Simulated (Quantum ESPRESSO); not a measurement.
Some values are withheld and marked by numbers in brackets.

How MgSe (F-43m) screens a charge (Quantum ESPRESSO). Symmetry: F-43m, No. 216, cubic system. Conventional cell: a = 5.937 Å, b = 5.937 Å, c = 5.937 Å, α = 90.00°, β = 90.00°, γ = 90.00°. Nearest to Mg lie 4 Se at 2.57 Å. Nearest to Se lie 4 Mg at 2.57 Å. Farther neighbours and most contacts between anions are not listed. The calculation used Quantum ESPRESSO plane-wave DFT, PBEsol, GBRV 1.5 PBEsol potentials; DFPT dielectric tensors, Born charges and zone-centre modes of the host (and 1 further level or step) in Quantum ESPRESSO 7.5, with pp set GBRV 1.5 PBEsol, k points 8x8x8 Gamma-centred, cutoff 544.228 eV, 12 bands, potential files Se: se_pbesol_v1.uspp.F.UPF, Mg: mg_pbesol_v1.4.uspp.F.UPF, valence Se: 6.0, Mg: 10.0 e, potential kinds Se: us, Mg: us, cell from relaxed with Quantum ESPRESSO at this level in an earlier run in one of its runs. The electronic dielectric constant, mean is [2]. The static dielectric constant, mean is [1] and the lowest optical mode is 270 cm⁻¹. The highest optical mode without the long-range field is 270 cm⁻¹. It took 2 runs, 2.4 min in all on 4 MPI ranks of Intel Xeon Platinum 8259CL at 2.50GHz (Skylake/Cascade Lake), shared host (the runs of this entry). The structure was built from a prototype and need not be the compound's stable phase.

Q: Give the missing entries.

[1] static dielectric constant, mean (MgSe (F-43m)): 7.31. The electrons alone screen by 4.81 on average and the ions raise this to 7.31, so the ions give 34 % of the static constant.
[2] electronic dielectric constant, mean (MgSe (F-43m)): 4.81. The electrons alone screen by 4.81 on average and the ions raise this to 7.31, so the ions give 34 % of the static constant.

[Hosts, paths, dates, database ids (printed as entryN), source tags and the programs' standing remarks are cut or masked in the printed files.]
